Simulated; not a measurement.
## Tc of Pd-Rh-Rh-Pd stack of (111) layers from its phonons

Aim: the phonon-mediated transition temperature of Pd-Rh-Rh-Pd stack of (111) layers at ambient pressure, over a range of μ*. The cell shown first is a relaxed one, from steps not shown here.

Program: an electronic-structure code. Level of theory: DFT PBEsol, scalar-relativistic, plane waves, PAW; PAW set soft_1. Results are calculated unless marked as measured.

## Step 1: The cell after earlier relaxation steps

The cell holds 4 atoms: 2 Pd and 2 Rh. Cell: a = 2.676 Å, b = 2.676 Å, c = 36.964 Å, α = 90.0°, β = 90.0°, γ = 120.0°. Vacuum lies along c.

## Step 2: Electron–phonon run: q 3×3×1, k 9×9×1, scattering 18×18×1

The run that gives the couplings also evaluates McMillan's and Allen and Dynes's formulas and, where asked, the Eliashberg equations, over a range of μ*.

Contents of input.yaml:

```yaml
crystal:
  lattice:
    - [2.6755803099, -2.8745e-06, 0.0]
    - [-1.3377876656, 2.3171219555, 0.0]
    - [0.0, 0.0, 36.9635839278]
  atoms:
    - { symbol: Pd, position: [0.0, 0.0, 0.148682437] }
    - { symbol: Rh, position: [0.3333333333, 0.6666666667, 0.2094571975] }
    - { symbol: Rh, position: [0.6666666667, 0.3333333333, 0.266194461] }
    - { symbol: Pd, position: [0.0, 0.0, 0.3269692215] }
  periodic: [true, true, false]
kpoints:
  mp_grid: { grid: [9, 9, 1] }
hamiltonian:
  xc: pbesol
  pseudopotentials: { kind: paw, paw: { folder: soft_1 }, xc_functional: pbe }
scf:
  occupations: { method: methfessel_paxton, width: 0.2 }
output:
  eigenvalues: true
phonons:
  method: dfpt
  qmesh: [3, 3, 1]
  temperatures: { t_max: 1000, t_step: 50 }
  qpath:
    path:
      - [0.0, 0.0, 0.0]
      - [0.5, 0.0, 0.0]
      - [0.33333333, 0.33333333, 0.0]
      - [0.0, 0.0, 0.0]
    npoints: 10
  electrical_resistivity:
    mesh: [18, 18, 1]
    temperatures: [20.0, 50.0, 77.0, 100.0, 150.0, 200.0, 300.0, 400.0, 600.0, 800.0]
  superconductivity: { mesh: [18, 18, 1] }
```

The run is started by

```
$ dft run input.yaml --threads 4 --pin off --max-ram 12288MiB --backend cpu --events-out ev --progress --plain --runs-dir out
```

Numbers of over 12 decimals in the logs are rounded to 6 here.

Output:

```text
Warning: crystal.symmetry: narrowed to the stabiliser of the run's FFT grids — unitary ops 12 → 6. A phonons.method: dfpt run fills in the rows of the dynamical matrix that it does not solve by its symmetry operations, which is exact only for operations that map its FFT grids onto themselves: filled in by any other, the frequencies could depend on the order in which like atoms are typed, or, by more than the grids' own error, on where the crystal sits among the grids' points. Excluded: 6 operations. The run can therefore solve more perturbations, solve them on more k-points, or both, and cost more. [rest of the remark cut]
Engine: dft, aarch64-unknown-linux-gnu
Pseudopotentials: kind: paw
Pseudopotential: Pd, paw, valence charge 18, recommended cutoff 420 eV (normal), soft_1/Pd.paw
Pseudopotential: Rh, paw, valence charge 17, recommended cutoff 420 eV (normal), soft_1/Rh.paw
Functional definition: PBEsol
  exchange = pbesol_x
  correlation = pbesol_c
Crystal: 4 atoms, lattice volume = 229.161 Å³
Basis set: ecut = 420 eV, 4569 PW (Γ), exchange–correlation on 36×36×500 points (8 copies of the dense FFT grid, shifted against one another)
Bands: 42, of which v1, the nominal top of the filled ones, is band 35 counted from 1 (34 counted from 0)
Symmetry: 12 space group operations
k-points: 12 of 81 (irreducible under 6 space group operations, time reversal used)
Non-local potential: Pd, projectors of the file, l = 0: 2, l = 1: 2, l = 2: 2, l = 3: 1
Non-local potential: Rh, projectors of the file, l = 0: 3, l = 1: 2, l = 2: 2, l = 3: 1
PAW form: soft (Blöchl's): semilocal exchange-correlation on the pseudo side does not see the compensation charge
PAW frozen core: Pd, regenerated for the run's functional, and the local potential with it (the file was generated under x = pbe(κ = 0.804, μ = 0.219515), c = pbe(β = 0.066725))
PAW frozen core: Rh, regenerated for the run's functional, and the local potential with it (the file was generated under x = pbe(κ = 0.804, μ = 0.219515), c = pbe(β = 0.066725))
PAW one-centre angular grid: Pd, 590 points (default); XC on 64 Gauss nodes
PAW one-centre angular grid: Rh, 590 points (default); XC on 64 Gauss nodes
Initial density: superposition of atomic densities (neutral atoms: chi_scale 0, normalization atom)
Initial wavefunctions: pseudopotential atomic-orbital guess
Functional: x = pbesol(κ = 0.804, μ = 0.123457), c = pbesol(β = 0.046)
SCF iter   1: F=—  HF=-26498.517223 eV  |F-HF|=—  |Δ(HF+E_count)|=         —  Δρ=1.43e-1  dr2=1.96e2  ethr=3.10e-3  ⟨swp⟩=16.8  Hψ=4014  notcnv=0
preconditioner: auto → LDOS  [metal: Δε(μ)=0.115 eV  Ē_g=6.747 eV  σ=0.200 eV  W_gap=0.46  n_scr=26 (ndim 8)  ℏωp=15.1 eV  f_vac=0.726  D(μ)=6.33/eV (n_scr^D=26)  β→1.0]
SCF iter   2: F=—  HF=-26495.710147 eV  |F-HF|=—  |Δ(HF+E_count)|=    2.81e0  S|Δr|=    0.00e0  Δρ=1.05e-1  dr2=2.68e1  ethr=3.10e-3  ⟨swp⟩=5.1  Hψ=1649  notcnv=0  defer=12
SCF iter   3: F=—  HF=-26489.678006 eV  |F-HF|=—  |Δ(HF+E_count)|=    6.03e0  S|Δr|=    0.00e0  Δρ=1.98e-2  dr2=9.29e-1  ethr=3.10e-3  ⟨swp⟩=3.9  Hψ=1433  notcnv=0  defer=11
SCF iter   4: F=—  HF=-26489.644786 eV  |F-HF|=—  |Δ(HF+E_count)|=   3.32e-2  S|Δr|=    0.00e0  Δρ=9.84e-3  dr2=6.51e-1  ethr=1.33e-3  ⟨swp⟩=3.3  Hψ=1216  notcnv=0  defer=11
SCF iter   5: F=—  HF=-26489.597026 eV  |F-HF|=—  |Δ(HF+E_count)|=   4.78e-2  S|Δr|=    0.00e0  Δρ=5.50e-3  dr2=2.26e-1  ethr=9.30e-4  ⟨swp⟩=1.2  Hψ=507  notcnv=0  defer=11
SCF iter   6: F=—  HF=-26489.594180 eV  |F-HF|=—  |Δ(HF+E_count)|=   2.85e-3  S|Δr|=    0.00e0  Δρ=1.29e-3  dr2=8.98e-3  ethr=3.23e-4  ⟨swp⟩=2.8  Hψ=882  notcnv=0  defer=11
SCF iter   7: F=—  HF=-26489.606087 eV  |F-HF|=—  |Δ(HF+E_count)|=   1.19e-2  S|Δr|=    0.00e0  Δρ=3.04e-3  dr2=5.47e-2  ethr=1.28e-5  ⟨swp⟩=4.5  Hψ=1558  notcnv=0  defer=11
SCF iter   8: F=—  HF=-26489.594083 eV  |F-HF|=—  |Δ(HF+E_count)|=   1.20e-2  S|Δr|=    0.00e0  Δρ=1.01e-3  dr2=6.62e-3  ethr=1.28e-5  ⟨swp⟩=3.4  Hψ=1155  notcnv=0  defer=11
SCF iter   9: F=—  HF=-26489.592632 eV  |F-HF|=—  |Δ(HF+E_count)|=   1.45e-3  S|Δr|=    0.00e0  Δρ=2.16e-4  dr2=1.54e-4  ethr=9.46e-6  ⟨swp⟩=3.0  Hψ=979  notcnv=0  defer=11
SCF iter  10: F=—  HF=-26489.592607 eV  |F-HF|=—  |Δ(HF+E_count)|=   2.43e-5  S|Δr|=    0.00e0  Δρ=5.33e-5  dr2=3.36e-5  ethr=2.20e-7  ⟨swp⟩=3.7  Hψ=1244  notcnv=0  defer=11
[...]
SCF 1 converged in 17 iterations: F = -26489.592556 eV  dr2 = 5.04e-12
  greatest PAW one-centre occupation: 0.999 electrons in one spin orbital (limit 2), on the Rh atom at site 2 (counted from 0), in its partial waves of l = 0
phonons: the bands overlap, so this run is a metal and interpolates without the dipole-dipole term. If the crystal is really an insulator or semiconductor, its LO-TO splitting is missing
NSCF: frozen V_eff on 12 k-points
WARN: eigensolver did not converge (k=0): 1 band(s) unlocked after 2 eigensolves, warm-restarted (20 sweeps on the last) at ethr=2.24e-12 eV (storage-precision floor; scheduled 1.00e-12 eV) (lowest unlocked band 41, counted from 0; max residual 1.30e-3 eV among the unlocked bands, 1.30e-3 eV over every band; other slots of this pass that fall short are told together in one closing line; warning suppressed until the next SCF loop or pass starts)
WARN: eigensolver did not converge in 9 slots of this pass, the one above among them; of largest residual over every band (k=1): 1 band(s) unlocked (lowest unlocked band 41, counted from 0; max residual 4.93e-2 eV among the unlocked bands, 4.93e-2 eV over every band); of lowest unlocked band (k=0): band 41
NSCF: frozen V_eff on 41 k-points
DFPT response loops at q = (0, 0, 0) (fractional): preconditioner auto → none (partly filled bands, converged f_vac=0.721); β = 0.50; Broyden in place of MSR1
NSCF: frozen V_eff on 162 k-points
DFPT response loops at q = (0, 0.333333, 0) (fractional): mixed as the last ones told, above
NSCF: frozen V_eff on 162 k-points
DFPT response loops at q = (0.333333, 0.333333, 0) (fractional): mixed as the last ones told, above
k-points: 12 of 81
[...]
SCF iter   8: F=—  HF=-26489.594083 eV  |F-HF|=—  |Δ(HF+E_count)|=   1.20e-2  S|Δr|=    0.00e0  Δρ=1.01e-3  dr2=6.62e-3  ethr=1.28e-5  ⟨swp⟩=3.4  Hψ=1155  notcnv=0  defer=11
SCF iter   9: F=—  HF=-26489.592632 eV  |F-HF|=—  |Δ(HF+E_count)|=   1.45e-3  S|Δr|=    0.00e0  Δρ=2.16e-4  dr2=1.54e-4  ethr=9.46e-6  ⟨swp⟩=3.0  Hψ=979  notcnv=0  defer=11
SCF iter  10: F=—  HF=-26489.592607 eV  |F-HF|=—  |Δ(HF+E_count)|=   2.43e-5  S|Δr|=    0.00e0  Δρ=5.33e-5  dr2=3.36e-5  ethr=2.20e-7  ⟨swp⟩=3.7  Hψ=1244  notcnv=0  defer=11
[...]
20.00     1.1363e-2              no     1.1363e-2     1.1363e-2      0.0000e0       2.6278e-2         1.5739e-2
     50.00     7.2997e-1              no     7.2997e-1     7.2997e-1      0.0000e0        1.0922e0         7.5350e-1
     77.00      2.6919e0              no      2.6919e0      2.6919e0      0.0000e0        3.3693e0          2.6599e0
    100.00      4.8540e0              no      4.8540e0      4.8540e0      0.0000e0        5.6552e0          4.7356e0
    150.00      9.7565e0              no      9.7565e0      9.7565e0      0.0000e0        1.0775e1          9.4503e0
    200.00      1.4561e1              no      1.4561e1      1.4561e1      0.0000e0        1.5899e1          1.4089e1
    300.00      2.4212e1              no      2.4212e1      2.4212e1      0.0000e0        2.6451e1          2.3434e1
    400.00      3.4253e1              no      3.4253e1      3.4253e1      0.0000e0        3.7642e1          3.3157e1
    600.00      5.5368e1              no      5.5368e1      5.5368e1      0.0000e0        6.1337e1          5.3545e1
    800.00      7.6727e1              no      7.6727e1      7.6727e1      0.0000e0        8.5122e1          7.4051e1
  sheet resistance at 20 K: 0.03074 Ω
  mean free path at 20 K (of a tensor half of its trace): 24567 nm by what each carries, 13935 by the Fermi surface alone
  sheet resistance at 50 K: 1.975 Ω
  mean free path at 50 K (of a tensor half of its trace): 306 nm by what each carries, 217 by the Fermi surface alone
  Hall coefficient in a weak field at 50 K (along the normal): 4.905e-11 m³/C (as a tensor it moves by 46.9 % between the two finest meshes); by each state's relaxation time: 6.646e-11 m³/C; by a constant relaxation time: (none: it, or that of a finer mesh, parts from a neighbouring mesh's by over half of the finer one's)
  sheet resistance at 77 K: 7.283 Ω
  mean free path at 77 K (of a tensor half of its trace): 77.2 nm by what each carries, 58.8 by the Fermi surface alone
  sheet resistance at 100 K: 13.13 Ω
  mean free path at 100 K (of a tensor half of its trace): 40.9 nm by what each carries, 32.6 by the Fermi surface alone
  sheet resistance at 150 K: 26.39 Ω
  mean free path at 150 K (of a tensor half of its trace): 19.5 nm by what each carries, 16.2 by the Fermi surface alone
  sheet resistance at 200 K: 39.39 Ω
  mean free path at 200 K (of a tensor half of its trace): 12.9 nm by what each carries, 10.9 by the Fermi surface alone
  Hall coefficient in a weak field at 200 K (along the normal): 1.420e-10 m³/C (as a tensor it moves by 35.6 % between the two finest meshes); by each state's relaxation time: 9.857e-11 m³/C; by a constant relaxation time: (none: it, or that of a finer mesh, parts from a neighbouring mesh's by over half of the finer one's)
  sheet resistance at 300 K: 65.50 Ω
  mean free path at 300 K (of a tensor half of its trace): 7.80 nm by what each carries, 6.54 by the Fermi surface alone
  Hall coefficient in a weak field at 300 K (along the normal): 1.656e-10 m³/C (as a tensor it moves by 18.9 % between the two finest meshes); by each state's relaxation time: 1.183e-10 m³/C; by a constant relaxation time: (none: it, or that of a finer mesh, parts from a neighbouring mesh's by over half of the finer one's)
  sheet resistance at 400 K: 92.67 Ω
  mean free path at 400 K (of a tensor half of its trace): 5.57 nm by what each carries, 4.62 by the Fermi surface alone
  Hall coefficient in a weak field at 400 K (along the normal): 1.791e-10 m³/C (as a tensor it moves by 10.9 % between the two finest meshes); by each state's relaxation time: 1.295e-10 m³/C; by a constant relaxation time: (none: it, or that of a finer mesh, parts from a neighbouring mesh's by over half of the finer one's)
  sheet resistance at 600 K: 149.8 Ω
  mean free path at 600 K (of a tensor half of its trace): 3.51 nm by what each carries, 2.86 by the Fermi surface alone
  Hall coefficient in a weak field at 600 K (along the normal): 1.904e-10 m³/C (as a tensor it moves by 3.2 % between the two finest meshes); by each state's relaxation time: 1.388e-10 m³/C; by a constant relaxation time: (none: it, or that of a finer mesh, parts from a neighbouring mesh's by over half of the finer one's)
  sheet resistance at 800 K: 207.6 Ω
  mean free path at 800 K (of a tensor half of its trace): 2.58 nm by what each carries, 2.06 by the Fermi surface alone
  Hall coefficient in a weak field at 800 K (along the normal): 1.900e-10 m³/C (as a tensor it moves by 0.5 % between the two finest meshes); by each state's relaxation time: 1.384e-10 m³/C; by a constant relaxation time: (none: it, or that of a finer mesh, parts from a neighbouring mesh's by over half of the finer one's)
  the resistivity times a path that all electrons share, by the Fermi surface of the deck's mesh alone (half of the trace): 1.583e-15 Ω·m²
  not converged in the mesh (λ; λ_tr; the resistivity at 20 K by 5.06 %; the resistivity at 50 K by 15.50 %; the resistivity at 77 K by 17.74 %; the resistivity at 100 K by 18.89 %; the resistivity at 150 K by 19.58 %; the resistivity at 200 K by 19.02 %; the resistivity at 300 K by 17.02 %; the resistivity at 400 K by 15.12 %; the resistivity at 600 K by 12.05 %; the resistivity at 800 K by 9.92 %): between neighbou [...]
  vibrations of 9 cells: unjudged by the run; compare a larger repeat
  the changes of the potential over all sites missed a rigid shift's by 0.13 % (the site terms' by 0.01 %)
  at the force constants' own smearing the fine mesh and the k-points of their solves give squared frequencies that differ by 14.7 % of the larger at the most, at (0.3333, 0.3333, 0)
--- Superconductivity: potentials and phonons of a 3×3×1 supercell ---
           mesh         λ    ħω_log (meV)  μ* declared at (meV)
        18×18×1    0.2417          18.496               20.468
          9×9×1    0.2749          18.534               20.435
  λ by the species' shares of the modes' patterns: Pd 0.1214, Rh 0.1203
  with the Fermi level up to 31.3 meV (the hardest mode) off, states and modes as they are: density of states 2.5215 to 2.8339 /eV of one spin and cell, λ 0.2266 to 0.2517
  transition temperature on the deck's mesh (K), isotropic and anisotropic, restricted to the Fermi surface (FSR) and over the full bandwidth (FBW), and the last with the density of states resolved in a narrower window:
        μ*   McMillan   Allen–Dynes      iso. FSR      iso. FBW    aniso. FSR    aniso. FBW  narrow window
      0.08      0.032         0.032    none_found    none_found    none_found    none_found     none_found
      0.10      0.007         0.007    none_found    none_found    none_found    none_found     none_found
      0.12      0.001         0.001    none_found    none_found    none_found    none_found     none_found
      0.13      0.000         0.000    none_found    none_found    none_found    none_found     none_found
      0.14      0.000         0.000    none_found    none_found    none_found    none_found     none_found
      0.16      0.000         0.000    none_found    none_found    none_found    none_found     none_found
      0.20      0.000         0.000    none_found    none_found    none_found    none_found     none_found
  none_found: no transition down to 0.1 K
  isotope coefficients −∂ln Tc/∂ln M under μ* = 0.13, the force constants as they are, of the isotropic transitions restricted to the Fermi surface and over the full bandwidth: Pd - and -, Rh - and -
  not converged in the mesh (λ): between neighbouring meshes, the two finest first, λ moves by 13.71 % and the anisotropic transition temperature over the full bandwidth at μ* = 0.13 by nothing (neither mesh has one); converged means that the two finest part by at most 2.00 % and 5.00 %
  vibrations of 9 cells: unjudged by the run; compare a larger repeat
  the changes of the potential over all sites missed a rigid shift's by 0.13 % (the site terms' by 0.01 %)
  at the force constants' own smearing the fine mesh and the k-points of their solves give squared frequencies that differ by 14.7 % of the larger at the most, at (0.3333, 0.3333, 0)
[key lines of the parts left out:]
SCF converged after 17 iterations
Free energy (F): -26489.592556 eV
Fermi energy:    -5.243263 eV
```

Wall time 8.8 min (4 threads of Arm Neoverse V2, shared host); peak memory 2.8 GiB.

Reading the cycles: dr2 is the Hartree energy of the density residual (eV), the measure of convergence; HF is the Harris–Foulkes estimate of the energy, which meets the free energy F at convergence.

This step gave:

```yaml
metallic_on_mesh: yes
gap_on_the_k_mesh: 0 eV
zero_point_energy: 0.1185 eV/cell
share_of_imaginary_modes_in_the_plain_interpolation_between_solved_wavevectors: 0
highest_frequency_solved_or_plainly_interpolated: 251.1 cm⁻¹
cell_height: 36.96 Å
sheet_resistance_300k: 65.5 Ω/square, mean in the plane
resistivity_at_300_k: 24.21 μΩ cm, mean of the axes, of the whole cell with its vacuum
coupling_constant_lambda: 0.2417
density_of_states_at_the_fermi_level: 2.655 states/eV a spin and cell
log_mean_phonon_energy_omega_log: 18.5 meV
transport_coupling_constant_lambda_tr: 0.3207, 0.3207, 0 (xx, yy, zz)
drude_plasma_energy: 3.839, 3.839, 0 eV (xx, yy, zz), of the whole cell with its vacuum
second_moment_phonon_energy_omega: 20.47 meV
```

An empty cell: under 1 mK by a formula, or no transition down to the floor of the Eliashberg search. Transition temperatures:

```tsv
μ*	McMillan Tc (K)	Allen–Dynes Tc (K)
0.08	0.0321	0.0324
0.1	0.00672	0.00677
0.12	-	-
0.13	-	-
0.14	-	-
0.16	-	-
0.2	-	-
```

(Part 1 of 2 ends here.)

[Logs are printed without paths, hosts, clocks, repeated set-up lines and the standing remarks that a program may print on its own settings, such as how far it seeks lower states.]

[Hosts, paths, dates, database ids (printed as entryN), source tags and the programs' standing remarks are cut or masked in the printed files.]
